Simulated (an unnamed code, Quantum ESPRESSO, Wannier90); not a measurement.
# Ballistic channels from Wannier functions: zigzag Ca chain, bond 3.90 Å, width 1.6 Å, part 3 of 5

Aim: a Wannier model and the conductance steps that follow from it, for this wire: zigzag Ca chain, bond 3.90 Å, width 1.6 Å.

Quantum ESPRESSO 7.5 and Wannier90 3.1.0; plane-wave DFT, PBE, GBRV ultrasoft pseudopotentials; cross-check by the unnamed code with PAW datasets.

So far. Step 2 (Self-consistent run): The run needed 11 iterations to bring the estimated error under 1e-07 Ry; the largest force on any atom, held or free, is 0.03 eV/Å.

## (6) Wannier functions and transport

Level of this step: maximally localised Wannier functions and ballistic conductance; plane-wave DFT, PBE, GBRV ultrasoft pseudopotentials (Wannier90).

After disentangling and localising, transport_mode = bulk builds principal layers from hoppings within dist_cutoff and counts open channels.

Input file wan.win:

```
num_wann = 18
num_bands = 34
num_iter = 200
num_print_cycles = 20
conv_tol = 1e-8
conv_window = 5
guiding_centres = true
dis_num_iter = 1500
dis_conv_tol = 1e-8
dis_win_min = -11.8560
dis_win_max = 8.1440
dis_froz_max = 0.6440
search_shells = 120
fermi_energy = -0.8560

transport = true
transport_mode = bulk
one_dim_axis = z
dist_cutoff = 21.24
dist_cutoff_mode = one_dim
tran_win_min = -4.0
tran_win_max = 2.0
tran_energy_step = 0.02

bands_plot = true
bands_num_points = 96
begin kpoint_path
G 0.0 0.0 0.0 Z 0.0 0.0 0.5
end kpoint_path

begin projections
Ca:s;p;d
end projections

begin unit_cell_cart
ang
  9.0000000000 0.0000000000 0.0000000000
  0.0000000000 8.0000000000 0.0000000000
  0.0000000000 0.0000000000 7.1133676975
end unit_cell_cart

begin atoms_frac
  Ca -0.0888888889 0.0000000000 0.0000000000
  Ca 0.0888888889 0.0000000000 0.5000000000
end atoms_frac

mp_grid = 1 1 6
begin kpoints
  0.0 0.0 0.0000000000
  0.0 0.0 0.1666666667
  0.0 0.0 0.3333333333
  0.0 0.0 0.5000000000
  0.0 0.0 0.6666666667
  0.0 0.0 0.8333333333
end kpoints
```

The run is started by

```console
$ OMP_NUM_THREADS=1 wannier90.x wan > wan.run.log
```

The program printed:

```text
[banner, memory and clock lines left out]
+---------------------------------------------------+
             |                                                   |
             |                   WANNIER90                       |
             |                                                   |
             +---------------------------------------------------+
             |                                                   |
             |        Welcome to the Maximally-Localized         |
             |        Generalized Wannier Functions code         |
             |                             |
             |                                                   |
             |                                                   |
             |  Wannier90 Developer Group:                       |
             |    Giovanni Pizzi    (EPFL)                       |
             |    Valerio Vitale    (Cambridge)                  |
             |    David Vanderbilt  (Rutgers University)         |
             |    Nicola Marzari    (EPFL)                       |
             |    Ivo Souza         (Universidad del Pais Vasco) |
             |    Arash A. Mostofi  (Imperial College London)    |
             |    Jonathan R. Yates (University of Oxford)       |
             |                                                   |
             |  For the full list of Wannier90 3.x authors,      |
             |  please check the code documentation and the      |
             |  README on the GitHub page of the code            |
             |                                                   |
             |                                                   |
             |                                                   |
             |  [ref] "Wannier90 as a community code:            |
             |        new features and applications",            |
             |        165902 (2020).                             |
             |            |
             |                                                   |
             |  in any publications arising from the use of      |
             |                                                   |
             |  [ref] "Maximally Localized Generalised Wannier   |
             |         Functions for Composite Energy Bands"     |
             |         N. Marzari and D. Vanderbilt              |
             |         Phys. Rev. B 56 12847 (1997)              |
             |                                                   |
             |  [ref] "Maximally Localized Wannier Functions     |
             |         for Entangled Energy Bands"               |
             |         I. Souza, N. Marzari and D. Vanderbilt    |
             |         Phys. Rev. B 65 035109 (2001)             |
             |                                                   |
             |                                                   |
             | Copyright (c) 1996-2020                           |
             |        The Wannier90 Developer Group and          |
             |        individual contributors                    |
             |                                                   |
             |      Release: 3.1.0        5th March    2020      |
             |                                                   |
             | This program is free software; you can            |
             | redistribute it and/or modify it under the terms  |
             | of the GNU General Public License as published by |
             | the Free Software Foundation; either version 2 of |
             | the License, or (at your option) any later version|
             |                                                   |
             | This program is distributed in the hope that it   |
             | will be useful, but WITHOUT ANY WARRANTY; without |
             | even the implied warranty of MERCHANTABILITY or   |
             | FITNESS FOR A PARTICULAR PURPOSE. See the GNU     |
             | General Public License for more details.          |
             |                                                   |
             | You should have received a copy of the GNU General|
             | Public License along with this program; if not,   |
             | write to the Free Software Foundation, Inc.,      |
             | 675 Mass Ave, Cambridge, MA 02139, USA.           |
             |                                                   |
             +---------------------------------------------------+
[date or host left out]
             +---------------------------------------------------+

 ******************************************************************************
 * -> Using CODATA 2006 constant values                                       *
 *    (                      *
 * -> Using Bohr value from CODATA                                            *
 ******************************************************************************

 Running in serial (with parallel executable)

                                    ------
                                    SYSTEM
                                    ------

                              Lattice Vectors (Ang)
                    a_1     9.000000   0.000000   0.000000
                    a_2     0.000000   8.000000   0.000000
                    a_3     0.000000   0.000000   7.113368

                   Unit Cell Volume:     512.16247  (Ang^3)

                        Reciprocal-Space Vectors (Ang^-1)
                    b_1     0.698132   0.000000   0.000000
                    b_2     0.000000   0.785398   0.000000
                    b_3     0.000000   0.000000   0.883293

 *----------------------------------------------------------------------------*
 |   Site       Fractional Coordinate          Cartesian Coordinate (Ang)     |
 +----------------------------------------------------------------------------+
 | Ca   1  -0.08889   0.00000   0.00000   |   -0.80000   0.00000   0.00000    |
 | Ca   2   0.08889   0.00000   0.50000   |    0.80000   0.00000   3.55668    |
 *----------------------------------------------------------------------------*
                                ------------
                                K-POINT GRID
                                ------------

             Grid size =  1 x  1 x  6      Total points =    6

 *---------------------------------- MAIN ------------------------------------*
 |  Number of Wannier Functions               :                18             |
 |  Number of Objective Wannier Functions     :                18             |
 |  Number of input Bloch states              :                34             |
[...]
Sum of centres and spreads (  4.511738, -4.133249, 28.451898 )    54.86621394

     40    -0.373E+00     3.6070347336       54.8662138966       1.64  <-- CONV
        O_D=      0.0921969 O_OD=     13.4683671 O_TOT=     54.8662139 <-- SPRD
 Delta: O_D=  0.8413154E-02 O_OD= -0.3816015E+00 O_TOT= -0.3731883E+00 <-- DLTA
 Cycle:     60
[...]
Sum of centres and spreads (  4.580282, -4.007229, 28.453824 )    54.18662851

     60    -0.173E-01     0.8195386082       54.1866284684       1.67  <-- CONV
        O_D=      0.0536230 O_OD=     12.8273556 O_TOT=     54.1866285 <-- SPRD
 Delta: O_D=  0.4542794E-03 O_OD= -0.1774440E-01 O_TOT= -0.1729012E-01 <-- DLTA
 Cycle:     80
[...]
Sum of centres and spreads (  4.476434, -4.056424, 28.453807 )    53.65488693

     80    -0.322E-01     1.1442833160       53.6548868877       1.71  <-- CONV
        O_D=      0.0733638 O_OD=     12.2758732 O_TOT=     53.6548869 <-- SPRD
 Delta: O_D= -0.1842465E-03 O_OD= -0.3197112E-01 O_TOT= -0.3215536E-01 <-- DLTA
 Cycle:    100
[...]
Sum of centres and spreads (  4.439834,  3.848937, 28.454023 )    53.18126529

    100    -0.251E-01     0.9344556185       53.1812652505       1.74  <-- CONV
        O_D=      0.0563150 O_OD=     11.8193004 O_TOT=     53.1812653 <-- SPRD
 Delta: O_D=  0.1072246E-02 O_OD= -0.2614600E-01 O_TOT= -0.2507376E-01 <-- DLTA

 Writing checkpoint file wan.chk... done

 Cycle:    120
[...]
Sum of centres and spreads (  4.507682, -4.318930, 28.453797 )    52.67391110

    120    -0.121E-01     0.7250895780       52.6739110536       1.77  <-- CONV
        O_D=      0.0466701 O_OD=     11.3215911 O_TOT=     52.6739111 <-- SPRD
 Delta: O_D= -0.1758077E-03 O_OD= -0.1192019E-01 O_TOT= -0.1209600E-01 <-- DLTA
 Cycle:    140
[...]
Sum of centres and spreads (  4.578587, -4.400763, 28.453933 )    52.51176717

    140    -0.803E-02     0.5560071335       52.5117671258       1.80  <-- CONV
        O_D=      0.0392786 O_OD=     11.1668386 O_TOT=     52.5117671 <-- SPRD
 Delta: O_D= -0.7951677E-03 O_OD= -0.7233344E-02 O_TOT= -0.8028512E-02 <-- DLTA
 Cycle:    160
[...]
Sum of centres and spreads (  4.846780,  3.703529, 28.454145 )    52.28657897

    160    -0.817E-02     0.6047331872       52.2865789320       1.84  <-- CONV
        O_D=      0.0386779 O_OD=     10.9422512 O_TOT=     52.2865789 <-- SPRD
 Delta: O_D=  0.5538316E-03 O_OD= -0.8725674E-02 O_TOT= -0.8171842E-02 <-- DLTA
 Cycle:    180
[...]
Sum of centres and spreads (  5.518458, -3.991924, 28.454151 )    52.02913515

    180    -0.443E-02     0.4437767549       52.0291351067       1.87  <-- CONV
        O_D=      0.0577426 O_OD=     10.6657427 O_TOT=     52.0291351 <-- SPRD
 Delta: O_D=  0.5723943E-04 O_OD= -0.4490895E-02 O_TOT= -0.4433656E-02 <-- DLTA
 Cycle:    200
[...]
Sum of centres and spreads (  5.859961, -3.993524, 28.454316 )    51.94795292

    200    -0.283E-02     0.3271828962       51.9479528751       1.90  <-- CONV
        O_D=      0.0705116 O_OD=     10.5717914 O_TOT=     51.9479529 <-- SPRD
 Delta: O_D=  0.8332319E-03 O_OD= -0.3660777E-02 O_TOT= -0.2827546E-02 <-- DLTA

 Writing checkpoint file wan.chk... done

 Final State
[...]
WF centre and spread   11  (  2.796807, -3.985468, -0.000413 )     6.09452905
  WF centre and spread   12  (  3.779302, -0.007008,  3.562894 )     5.81623021
  WF centre and spread   13  (  1.463771,  1.502327,  3.562061 )     3.14859315
  WF centre and spread   14  (  0.148908, -0.136993,  3.583207 )     2.77732806
  WF centre and spread   15  (  1.048562, -0.000104,  3.510213 )     2.23083058
  WF centre and spread   16  (  0.819774,  0.000296,  3.551898 )     1.88913997
  WF centre and spread   17  (  0.931155, -0.017874,  3.560550 )     1.92964968
  WF centre and spread   18  (  0.469351,  0.177568,  3.558323 )     1.89047469
  Sum of centres and spreads (  5.859961, -3.993524, 28.454316 )    51.94795292

         Spreads (Ang^2)       Omega I      =    41.305649886
        ================       Omega D      =     0.070511552
                               Omega OD     =    10.571791437
    Final Spread (Ang^2)       Omega Total  =    51.947952875

 Writing checkpoint file wan.chk... done

 *---------------------------------------------------------------------------*
 |                               PLOTTING                                    |
 *---------------------------------------------------------------------------*

 Translated centres
    translation centre in fractional coordinate:  0.000000  0.000000  0.250000
  WF centre     1  ( -0.078599,  0.002311,  1.750128 )
  WF centre     2  ( -0.039611,  0.006520, -1.741311 )
  WF centre     3  ( -1.972820, -0.262991,  0.268024 )
  WF centre     4  ( -1.342772,  1.400115,  0.020134 )
  WF centre     5  ( -0.228670, -0.040616,  0.095927 )
  WF centre     6  ( -1.096593, -0.015783, -0.373875 )
  WF centre     7  ( -0.821177,  0.004694, -0.008307 )
  WF centre     8  ( -0.913349, -1.343380, -0.015601 )
  WF centre     9  ( -0.552389,  0.236709,  0.007494 )
  WF centre    10  (  1.448313, -1.513847,  3.562970 )
  WF centre    11  (  2.796807, -3.985468, -0.000413 )
  WF centre    12  (  3.779302, -0.007008,  3.562894 )
  WF centre    13  (  1.463771,  1.502327,  3.562061 )
  WF centre    14  (  0.148908, -0.136993,  3.583207 )
  WF centre    15  (  1.048562, -0.000104,  3.510213 )
  WF centre    16  (  0.819774,  0.000296,  3.551898 )
  WF centre    17  (  0.931155, -0.017874,  3.560550 )
  WF centre    18  (  0.469351,  0.177568,  3.558323 )

 Calculating interpolated band-structure

 *---------------------------------------------------------------------------*
 |                              TRANSPORT                                    |
 *---------------------------------------------------------------------------*

 Calculation of Quantum Conductance and DoS: bulk mode

 Maximum imaginary part of the real-space Hamiltonian:     0.030232

     Maximum real part of the real-space Hamiltonian at each lattice point
            Lattice point R           Max |H_ij(R)|
                  -4                     0.000000
                  -3                     0.002656
                  -2                     0.023163
                  -1                     0.537550
                   0                     1.778514
                   1                     0.537550
                   2                     0.023163
                   3                     0.002656
                   4                     0.000000

 Number of unit cells inside the principal layer:     3
 Number of Wannier Functions inside the principal layer:    54

 Calculating quantum conductance and density of states... done

 All done: wannier90 exiting
[key lines of the parts left out:]
|  Fermi energy (eV)                         :            -0.856             |
```

Read from the output:

- lead channels at the Fermi level, one spin: 1.34e-5
- total spread: 51.95 Å²
- gauge-invariant spread: 41.31 Å²
- largest misfit to plane-wave levels between mesh points, inside the frozen window: 0.001015 eV

Per spin. Table of quantum conductance of the perfect wire, open channels by energy, zero at the Fermi level:

| energy (eV) | quantum conductance of the perfect wire, open channels |
| --- | --- |
| -2.600 | 0 |
| -2.400 | 0.970 |
| -2.200 | 1 |
| -2.000 | 1 |
| -1.800 | 1 |
| -1.600 | 1 |
| -1.400 | 1 |
| -1.200 | 1 |
| -1.020 | 1 |
| -0.800 | 1 |
| -0.600 | 1 |
| -0.400 | 1 |
| -0.200 | 1 |
| 0.000 | 1.3e-5 |
| 0.200 | 2.92 |
| 0.400 | 2 |
| 0.600 | 2.00 |
| 0.800 | 2.00 |
| 1.000 | 2.01 |
| 1.200 | 9.0e-9 |
| 1.400 | 1.000 |
| 1.600 | 2 |
| 1.800 | 2 |
| 2.000 | 2 |

Wannier functions:

| no. | x (Å) | y (Å) | z (Å) | spread (Å²) |
| --- | --- | --- | --- | --- |
| 1 | -0.0786 | 0.002311 | 1.75 | 3.181 |
| 2 | -0.03961 | 0.00652 | -1.741 | 3.142 |
| 3 | -1.973 | -0.263 | 0.268 | 2.945 |
| 4 | -1.343 | 1.4 | 0.02013 | 2.766 |
| 5 | -0.2287 | -0.04062 | 0.09593 | 2.22 |
| 6 | -1.097 | -0.01578 | -0.3739 | 2.405 |
| 7 | -0.8212 | 0.004694 | -0.008307 | 1.899 |
| 8 | -0.9133 | -1.343 | -0.0156 | 2.61 |
| 9 | -0.5524 | 0.2367 | 0.007494 | 1.822 |
| 10 | 1.448 | -1.514 | 3.563 | 3.183 |
| 11 | 2.797 | -3.985 | -4.13e-4 | 6.095 |
| 12 | 3.779 | -0.007008 | 3.563 | 5.816 |
| 13 | 1.464 | 1.502 | 3.562 | 3.149 |
| 14 | 0.1489 | -0.137 | 3.583 | 2.777 |
| 15 | 1.049 | -1.04e-4 | 3.51 | 2.231 |
| 16 | 0.8198 | 2.96e-4 | 3.552 | 1.889 |
| 17 | 0.9312 | -0.01787 | 3.561 | 1.93 |
| 18 | 0.4694 | 0.1776 | 3.558 | 1.89 |

The electronic bands at the labelled points (eV, zero at the Fermi level; v1 is the highest filled band, c1 the lowest empty one):

| point | v2 | v1 | c1 | c2 | c3 | c4 |
| --- | --- | --- | --- | --- | --- | --- |
| Γ | -2.40 | -0.06 | 0.11 | 0.27 | 0.33 | 0.35 |
| halfway | -2.20 | -0.77 | 0.18 | 0.31 | 0.33 | 0.47 |
| Z | -1.61 | -1.61 | 0.20 | 0.20 | 0.36 | 0.36 |

Bands and channels are those of the Wannier model: bands that were not projected, and all outside the frozen window, are missing or only approximate.

Disentanglement stopped at its cap on iterations, so these spreads are not final.

At least 1 of the functions sits far from every atom, off the bonds: the outer window has let in states of the vacuum, so the basis is not the atomic one that was projected.

## (7) Neighbour list from wannier90 -pp, with dis_win_max − E_F = 4.0

A sensitivity test on the input.

wan_w.win is the input of step 6 with these lines changed:

```diff
@@ -10,3 +10,3 @@
 dis_win_min = -11.8560
-dis_win_max = 8.1440
+dis_win_max = 3.1440
 dis_froz_max = 0.6440
```

The run is started by

```console
$ OMP_NUM_THREADS=1 wannier90.x -pp wan_w > wan_w.pp.log
```

## (8) Overlaps and projections

The same post-processing, on the changed run.

Input file wan_w.p2w.in:

```
&inputpp
  prefix = 'nscf'
  outdir = './out'
  seedname = 'wan_w'
  write_mmn = .true.
  write_amn = .true.
  write_unk = .false.
/
```

The run is started by

```console
$ OMP_NUM_THREADS=1 mpirun -n 2 pw2wannier90.x -in wan_w.p2w.in > wan_w.p2w.out
```

(Continued in part 4 of 5.)

[Logs are printed without paths, hosts, clocks, repeated set-up lines and the standing remarks that a program may print on its own settings, such as how far it seeks lower states.]

[Hosts, paths, dates, database ids (printed as entryN), source tags and the programs' standing remarks are cut or masked in the printed files.]

[Maps of the electrostatic potential energy from the unnamed code leave out the sawtooth potential of an applied field or a dipole correction, so their vacuum need not be flat; planar profiles and work functions include it.]
